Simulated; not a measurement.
# Amorphous Hg30Se17S13 (60 atoms) in motion, part 2 of 3

Wanted: a short trajectory of amorphous Hg30Se17S13 (60 atoms) with its pair distributions.

Kohn-Sham DFT, PBE, PAW (set soft_2, large core), plane waves.

The cell: 30 Hg, 17 Se and 13 S. The quench rate of 200 K/ps is orders of magnitude faster than experiment. The network of bonds at the start is that of the classical potential that made the cell. The Brillouin zone is sampled at Γ only, in a cell whose shortest periodic width is 12 Å. No spin–orbit coupling is included.

So far. Step 2 (Single point at the start): Neighbours are counted within 3.35 Å (Hg-Se), 3.15 Å (Hg-S).

### Step 3. Dynamics started at 300 K

Without a thermostat the total energy must stay constant, which tests forces and time step. The time step is 2.0 fs.

Contents of input.yaml:

```yaml
crystal:
  lattice:
    - [11.9488, 0.0, 0.0]
    - [0.0, 11.9488, 0.0]
    - [0.0, 0.0, 11.9488]
  atoms:
    [... the 60 atom lines of step 2 ...]
kpoints:
  mp_grid: { grid: [1, 1, 1] }
hamiltonian:
  xc: pbe
  pseudopotentials: { kind: paw, core: large }
scf:
  occupations: { method: gaussian, width: 0.025 }
output:
  forces: true
md:
  timestep: 2.0
  n_steps: 200
  ensemble: nve
  temperature: 300
  initial_velocities: maxwell_boltzmann
  seed: 8687
```

On the command line:

```console
$ dft run input.yaml --threads 4 --pin off --max-ram 8192MiB --backend cpu --events-out ev --progress --plain --runs-dir out
```

Numbers of over 12 decimals in the logs are rounded to 6 here.

The log of the run:

```text
Warning: md: disabling space-group detection — thermal motion breaks the input geometry's symmetry, so no spatial operation reduces the k-mesh or symmetrises the density; time reversal is kept, so that k and −k are solved as one point where they differ and the mesh holds both, and exact exchange and, on two spinor components, a DFT+U term hold to it where the run has them: [...]
[...]
Crystal: 60 atoms, lattice volume = 1705.976 Å³
Basis set: ecut = 420 eV, 33371 PW (Γ), exchange–correlation on 160×160×160 points (8 copies of the dense FFT grid, shifted against one another)
Bands: 330, of which v1, the nominal top of the filled ones, is band 270 counted from 1 (269 counted from 0)
Symmetry: 1 space group operations
k-points: 1
[...]
SCF iter   1: F=—  HF=-385810.876555 eV  |F-HF|=—  |Δ(HF+E_count)|=         —  Δρ=2.04e-2  dr2=1.57e1  ethr=3.10e-3  ⟨swp⟩=8.0  Hψ=1585  notcnv=0  defer=24
[...]
SCF iter  14: F=-385808.363462 eV  HF=-385808.363462 eV  |F-HF|=2.58e-8  |Δ(HF+E_count)|=   9.26e-9  Δρ=9.13e-7  dr2=3.43e-8  ethr=1.11e-11  ⟨swp⟩=4.0  Hψ=1114  notcnv=0
SCF 1 converged in 14 iterations: F = -385808.363462 eV  dr2 = 3.43e-8
[...]
md step     0: t =     0.00 fs  T =   300.0 K  F+E_penalty+E_count = -385808.36346240 eV  E_kin = 2.287902 eV  conserved = -385806.07556042 eV  (14 SCF iters)
[... from here on, the SCF cycles and remarks between the steps are left out ...]
md step     1: t =     2.00 fs  T =   303.9 K  F+E_penalty+E_count = -385808.39358958 eV  E_kin = 2.318009 eV  conserved = -385806.07558081 eV  (10 SCF iters)
md step     2: t =     4.00 fs  T =   309.0 K  F+E_penalty+E_count = -385808.43239324 eV  E_kin = 2.356784 eV  conserved = -385806.07560880 eV  (10 SCF iters)
md step     3: t =     6.00 fs  T =   315.2 K  F+E_penalty+E_count = -385808.47948793 eV  E_kin = 2.403844 eV  conserved = -385806.07564373 eV  (9 SCF iters)
md step     4: t =     8.00 fs  T =   322.4 K  F+E_penalty+E_count = -385808.53439432 eV  E_kin = 2.458710 eV  conserved = -385806.07568433 eV  (9 SCF iters)
md step     5: t =    10.00 fs  T =   330.5 K  F+E_penalty+E_count = -385808.59655633 eV  E_kin = 2.520827 eV  conserved = -385806.07572925 eV  (3 SCF iters)
md step     6: t =    12.00 fs  T =   339.6 K  F+E_penalty+E_count = -385808.66536191 eV  E_kin = 2.589585 eV  conserved = -385806.07577707 eV  (4 SCF iters)
md step     7: t =    14.00 fs  T =   349.4 K  F+E_penalty+E_count = -385808.74016598 eV  E_kin = 2.664341 eV  conserved = -385806.07582530 eV  (4 SCF iters)
md step     8: t =    16.00 fs  T =   359.9 K  F+E_penalty+E_count = -385808.82031385 eV  E_kin = 2.744441 eV  conserved = -385806.07587253 eV  (3 SCF iters)
md step     9: t =    18.00 fs  T =   371.0 K  F+E_penalty+E_count = -385808.90516431 eV  E_kin = 2.829247 eV  conserved = -385806.07591742 eV  (3 SCF iters)
md step    10: t =    20.00 fs  T =   382.6 K  F+E_penalty+E_count = -385808.99411038 eV  E_kin = 2.918151 eV  conserved = -385806.07595980 eV  (10 SCF iters)
md step    11: t =    22.00 fs  T =   394.8 K  F+E_penalty+E_count = -385809.08659596 eV  E_kin = 3.010597 eV  conserved = -385806.07599888 eV  (4 SCF iters)
md step    12: t =    24.00 fs  T =   407.3 K  F+E_penalty+E_count = -385809.18212823 eV  E_kin = 3.106095 eV  conserved = -385806.07603369 eV  (4 SCF iters)
md step    13: t =    26.00 fs  T =   420.2 K  F+E_penalty+E_count = -385809.28028416 eV  E_kin = 3.204219 eV  conserved = -385806.07606505 eV  (3 SCF iters)
md step    14: t =    28.00 fs  T =   433.3 K  F+E_penalty+E_count = -385809.38071088 eV  E_kin = 3.304618 eV  conserved = -385806.07609324 eV  (4 SCF iters)
md step    15: t =    30.00 fs  T =   446.7 K  F+E_penalty+E_count = -385809.48312005 eV  E_kin = 3.407001 eV  conserved = -385806.07611879 eV  (4 SCF iters)
md step    16: t =    32.00 fs  T =   460.4 K  F+E_penalty+E_count = -385809.58727584 eV  E_kin = 3.511132 eV  conserved = -385806.07614367 eV  (4 SCF iters)
md step    17: t =    34.00 fs  T =   474.3 K  F+E_penalty+E_count = -385809.69297851 eV  E_kin = 3.616809 eV  conserved = -385806.07616914 eV  (4 SCF iters)
md step    18: t =    36.00 fs  T =   488.3 K  F+E_penalty+E_count = -385809.80004480 eV  E_kin = 3.723849 eV  conserved = -385806.07619581 eV  (5 SCF iters)
md step    19: t =    38.00 fs  T =   502.5 K  F+E_penalty+E_count = -385809.90828709 eV  E_kin = 3.832062 eV  conserved = -385806.07622523 eV  (3 SCF iters)
md step    20: t =    40.00 fs  T =   516.8 K  F+E_penalty+E_count = -385810.01749401 eV  E_kin = 3.941235 eV  conserved = -385806.07625867 eV  (13 SCF iters)
md step    21: t =    42.00 fs  T =   531.2 K  F+E_penalty+E_count = -385810.12741641 eV  E_kin = 4.051121 eV  conserved = -385806.07629585 eV  (6 SCF iters)
md step    22: t =    44.00 fs  T =   545.7 K  F+E_penalty+E_count = -385810.23776169 eV  E_kin = 4.161425 eV  conserved = -385806.07633648 eV  (4 SCF iters)
md step    23: t =    46.00 fs  T =   560.1 K  F+E_penalty+E_count = -385810.34819832 eV  E_kin = 4.271819 eV  conserved = -385806.07637936 eV  (5 SCF iters)
[...]
md step   193: t =   386.00 fs  T =  1051.0 K  F+E_penalty+E_count = -385814.09721578 eV  E_kin = 8.015333 eV  conserved = -385806.08188291 eV  (4 SCF iters)
md step   194: t =   388.00 fs  T =  1041.0 K  F+E_penalty+E_count = -385814.01973179 eV  E_kin = 7.939242 eV  conserved = -385806.08048964 eV  (4 SCF iters)
md step   195: t =   390.00 fs  T =  1025.1 K  F+E_penalty+E_count = -385813.89741907 eV  E_kin = 7.818038 eV  conserved = -385806.07938072 eV  (4 SCF iters)
md step   196: t =   392.00 fs  T =  1005.3 K  F+E_penalty+E_count = -385813.74534171 eV  E_kin = 7.666806 eV  conserved = -385806.07853573 eV  (4 SCF iters)
md step   197: t =   394.00 fs  T =   983.1 K  F+E_penalty+E_count = -385813.57531932 eV  E_kin = 7.497428 eV  conserved = -385806.07789179 eV  (4 SCF iters)
md step   198: t =   396.00 fs  T =   959.7 K  F+E_penalty+E_count = -385813.39658474 eV  E_kin = 7.319201 eV  conserved = -385806.07738363 eV  (4 SCF iters)
md step   199: t =   398.00 fs  T =   936.2 K  F+E_penalty+E_count = -385813.21659474 eV  E_kin = 7.139635 eV  conserved = -385806.07695969 eV  (3 SCF iters)
md step   200: t =   400.00 fs  T =   913.3 K  F+E_penalty+E_count = -385813.04170812 eV  E_kin = 6.965123 eV  conserved = -385806.07658559 eV  (10 SCF iters)
SCF converged after 10 iterations
Free energy (F): -385813.041708 eV
[...]
Internal energy: -385813.041708 eV  (E = F + TS)
E sigma→0 (E₀):  -385813.041708 eV
Fermi energy:    6.211500 eV
[...]
--- Forces (eV/Å), atoms counted from 1 ---
  atom   1  Hg    -0.24343179    -0.69211403    -0.66224011
  atom   2  Hg     0.01320659     0.70221675     0.05177235
  atom   3  Hg     0.25346194     0.51185830    -0.34016027
  atom   4  Hg     0.18590735     0.29145014    -0.27986742
  atom   5  Hg    -0.06449244     0.02717527     0.07842855
  atom   6  Hg    -0.69216631     0.12137859     0.25253100
  atom   7  Hg     0.23601382    -0.49498756    -0.45145584
  atom   8  Hg    -0.10391854    -0.12755555    -0.03579733
  atom   9  Hg    -0.34006052     0.52770297    -0.27066349
  atom  10  Hg    -0.05891603     0.22825653    -0.31428277
  atom  11  Hg    -0.64550506    -0.73950573    -0.26751192
  atom  12  Hg     0.27802415     0.29310538     0.43418431
  atom  13  Hg    -0.23323357    -0.14331731     0.13118306
  atom  14  Hg    -0.33206507    -0.11453491    -0.14194089
[...]
atom  59  S     -0.16082957    -0.59419514     0.03393432
  atom  60  S      1.25346990    -0.20819197     0.77703189
  max |Σ_I F_I| component: 4.22e-5 eV/Å
--- MD trajectory: 200 steps, t = 0.0 → 400.0 fs ---
  final state: T = 913.3 K   F+E_penalty+E_count = -385813.04170812 eV   E_kin = 6.965123 eV
  conserved energy: peak-to-peak 1.524e-2 eV (2.540e-4 eV/atom) over 400.0 fs
```

It took 26 min on 4 threads of Arm Neoverse V2, shared host; peak memory 2 GiB.

The program notes that it switched symmetry off.

Rows from the run:

| time (fs) | T (K) | potential (meV/atom) | conserved (meV/atom) |
| --- | --- | --- | --- |
| 0.0 | 300 | 0.0 | 0.00 |
| 26.0 | 420 | -15.3 | -0.01 |
| 54.0 | 617 | -40.3 | -0.02 |
| 80.0 | 769 | -59.6 | -0.01 |
| 106.0 | 912 | -77.8 | -0.05 |
| 134.0 | 858 | -71.0 | -0.06 |
| 160.0 | 853 | -70.3 | -0.03 |
| 186.0 | 860 | -71.2 | -0.07 |
| 214.0 | 841 | -68.8 | -0.02 |
| 240.0 | 972 | -85.5 | -0.06 |
| 266.0 | 909 | -77.4 | -0.06 |
| 294.0 | 801 | -63.7 | -0.01 |
| 320.0 | 906 | -77.1 | -0.03 |
| 346.0 | 961 | -84.1 | -0.04 |
| 374.0 | 903 | -76.7 | 0.00 |
| 400.0 | 913 | -78.0 | -0.02 |

Mean square displacement from the first frame to the last: Hg 0.65 Å², Se 0.60 Å², S 0.60 Å².

Table of mean square displacement by time lag:

| time lag (fs) | Hg (Å²) | S (Å²) | Se (Å²) |
| --- | --- | --- | --- |
| 2.0 | 3.3e-5 | 3.5e-4 | 1.0e-4 |
| 10.0 | 8.3e-4 | 0.00868 | 0.00260 |
| 18.0 | 0.00270 | 0.0269 | 0.00837 |
| 26.0 | 0.00560 | 0.0525 | 0.0173 |
| 34.0 | 0.00952 | 0.0827 | 0.0289 |
| 42.0 | 0.0144 | 0.115 | 0.0431 |
| 50.0 | 0.0202 | 0.148 | 0.0591 |
| 58.0 | 0.0268 | 0.179 | 0.0765 |
| 68.0 | 0.0362 | 0.216 | 0.0994 |
| 76.0 | 0.0446 | 0.242 | 0.118 |
| 84.0 | 0.0537 | 0.266 | 0.136 |
| 92.0 | 0.0635 | 0.288 | 0.153 |
| 100.0 | 0.0738 | 0.309 | 0.169 |
| 108.0 | 0.0848 | 0.326 | 0.184 |
| 116.0 | 0.0962 | 0.342 | 0.198 |
| 124.0 | 0.108 | 0.355 | 0.210 |
| 134.0 | 0.124 | 0.370 | 0.224 |
| 142.0 | 0.137 | 0.382 | 0.234 |
| 150.0 | 0.150 | 0.394 | 0.244 |
| 158.0 | 0.164 | 0.408 | 0.253 |
| 166.0 | 0.178 | 0.423 | 0.263 |
| 174.0 | 0.192 | 0.439 | 0.272 |
| 182.0 | 0.207 | 0.455 | 0.282 |
| 190.0 | 0.222 | 0.471 | 0.293 |
| 200.0 | 0.240 | 0.489 | 0.307 |

Over the second half of 400 fs the temperature averages 910 K with swings of 61 K r.m.s. The conserved energy stays within 0.25 meV/atom, peak to peak. From first frame to last Hg has the largest mean square displacement, 0.65 Å² at the end; the farthest move is 1.49 Å. The mean temperature of 910 K lies well off the 300 K of the input: without a thermostat, the energy that the start releases heats the cell. The run spans 0.40 ps, too short for its means to be equilibrium values.

### Step 4. Local order late in the run

The g(r) is a mean over the second half; what follows it is taken at the last frame.

Bonds before and after, by the cutoffs listed below:

| pair | bonds before | bonds after | mean before (Å) | mean after (Å) | spread before (Å) | spread after (Å) |
| --- | --- | --- | --- | --- | --- | --- |
| Hg-Se | 64 | 57 | 2.789 | 2.820 | 0.142 | 0.181 |

Density 7.57 g/cm³, 28.43 Å³ an atom.

Mean of 14 frames. Pair distribution functions g(r), in bins of 0.2 Å:

| r (Å) | total | Hg-Hg | Hg-Se | Hg-S | Se-Se | Se-S | S-S |
| --- | --- | --- | --- | --- | --- | --- | --- |
| 1.80 | 0.05 | 0.00 | 0.00 | 0.00 | 0.00 | 0.00 | 1.01 |
| 2.00 | 0.03 | 0.00 | 0.00 | 0.00 | 0.00 | 0.00 | 0.56 |
| 2.20 | 0.14 | 0.00 | 0.02 | 0.38 | 0.20 | 0.00 | 0.85 |
| 2.40 | 0.80 | 0.00 | 0.63 | 2.38 | 0.68 | 0.00 | 1.00 |
| 2.60 | 1.73 | 0.15 | 3.23 | 3.38 | 0.53 | 0.00 | 0.09 |
| 2.80 | 1.66 | 0.45 | 3.49 | 1.86 | 1.30 | 0.00 | 0.95 |
| 3.00 | 0.96 | 0.43 | 1.75 | 1.12 | 0.84 | 0.00 | 0.97 |
| 3.20 | 0.78 | 0.72 | 0.79 | 0.90 | 1.19 | 0.12 | 1.34 |
| 3.40 | 0.66 | 0.94 | 0.63 | 0.56 | 0.64 | 0.08 | 1.44 |
| 3.60 | 1.04 | 1.76 | 0.71 | 0.88 | 0.96 | 0.46 | 1.55 |
| 3.80 | 1.17 | 1.64 | 0.93 | 1.08 | 0.96 | 0.88 | 1.76 |
| 4.00 | 1.17 | 1.35 | 0.94 | 0.92 | 1.43 | 1.50 | 1.44 |
| 4.20 | 1.02 | 0.92 | 0.70 | 0.83 | 1.88 | 1.33 | 1.96 |
| 4.40 | 1.18 | 1.36 | 0.95 | 0.85 | 1.21 | 1.54 | 2.04 |
| 4.60 | 1.09 | 1.13 | 0.86 | 0.91 | 1.23 | 1.65 | 1.39 |
| 4.80 | 1.01 | 1.02 | 0.68 | 0.97 | 1.37 | 1.44 | 1.40 |
| 5.00 | 0.95 | 0.82 | 0.86 | 0.95 | 1.27 | 1.17 | 1.13 |
| 5.20 | 0.94 | 1.05 | 0.92 | 0.80 | 1.16 | 0.87 | 0.92 |
| 5.40 | 0.93 | 1.01 | 1.10 | 0.83 | 0.68 | 0.62 | 1.08 |
| 5.60 | 0.98 | 0.96 | 1.06 | 0.98 | 1.08 | 0.82 | 0.73 |
| 5.80 | 1.01 | 1.02 | 1.19 | 1.05 | 0.66 | 0.88 | 0.63 |

Bonds by pair of elements; cutoffs follow the first minimum of g(r), held within bounds set by covalent radii, and pairs that aren't listed don't count as bonded:

| pair A-B | cutoff (Å) | bonds | mean length (Å) | spread (Å) | shortest (Å) | B about A | A about B |
| --- | --- | --- | --- | --- | --- | --- | --- |
| Hg-Se | 3.23 | 57 | 2.82 | 0.181 | 2.46 | 1.9 | 3.35 |
| Hg-S | 3.15 | 38 | 2.68 | 0.248 | 2.29 | 1.27 | 2.92 |
| Se-Se | 2.71 | 1 | 2.48 | 0 | 2.48 | 0.118 | 0.118 |
| S-S | 2.37 | 1 | 2.34 | 0 | 2.34 | 0.154 | 0.154 |

The cutoff for Hg-S falls short of the minimum of g(r), so counts run low and odd coordinations can be artefacts.

How many atoms have how many bonded neighbours:

| element | mean | 1 | 2 | 3 | 4 | 5 | 6 |
| --- | --- | --- | --- | --- | --- | --- | --- |
| Hg | 3.17 | 0 | 6 | 14 | 9 | 1 | 0 |
| S | 3.08 | 1 | 2 | 7 | 2 | 0 | 1 |
| Se | 3.47 | 0 | 3 | 6 | 5 | 3 | 0 |

Bond angles (no mean is given where the spread exceeds 20°):

| angle | count | mean (°) | spread (°) |
| --- | --- | --- | --- |
| Hg-Se-Hg | 77 | - | - |
| S-Hg-Se | 62 | - | - |
| Hg-S-Hg | 46 | - | - |
| Se-Hg-Se | 39 | - | - |
| S-Hg-S | 11 | - | - |

Bond length by coordination (bonds to H left out):

| element | coordination | atoms | mean bond length (Å) |
| --- | --- | --- | --- |
| Hg | 2 | 6 | 2.76 |
| Hg | 3 | 14 | 2.73 |
| Hg | 4 | 9 | 2.79 |
| Hg | 5 | 1 | 2.81 |
| S | 1 | 1 | 2.54 |
| S | 2 | 2 | 2.65 |
| S | 3 | 7 | 2.57 |
| S | 4 | 2 | 2.75 |
| S | 6 | 1 | 2.9 |
| Se | 2 | 3 | 2.65 |
| Se | 3 | 6 | 2.76 |
| Se | 4 | 5 | 2.81 |
| Se | 5 | 3 | 2.92 |

Rings of the network by King's shortest-path rule, up to 12 atoms, one path for each pair of neighbours; H, halogens, alkali and alkaline-earth atoms are left out, and the last column divides by all other atoms, bonded or not:

| ring size (atoms) | rings | per network atom |
| --- | --- | --- |
| 4 | 11 | 0.183 |
| 5 | 2 | 0.033 |
| 6 | 15 | 0.25 |
| 7 | 1 | 0.017 |
| 8 | 31 | 0.517 |
| 9 | 6 | 0.1 |
| 10 | 19 | 0.317 |
| 11 | 2 | 0.033 |
| 12 | 5 | 0.083 |

Rings of 8 atoms are the most common (34 % of those counted); sizes run from 4 to 12, where the search stops.

[end of part 2 of 3]

[Logs are printed without paths, hosts, clocks, repeated set-up lines and the standing remarks that a program may print on its own settings, such as how far it seeks lower states.]

[Hosts, paths, dates, database ids (printed as entryN), source tags and the programs' standing remarks are cut or masked in the printed files.]
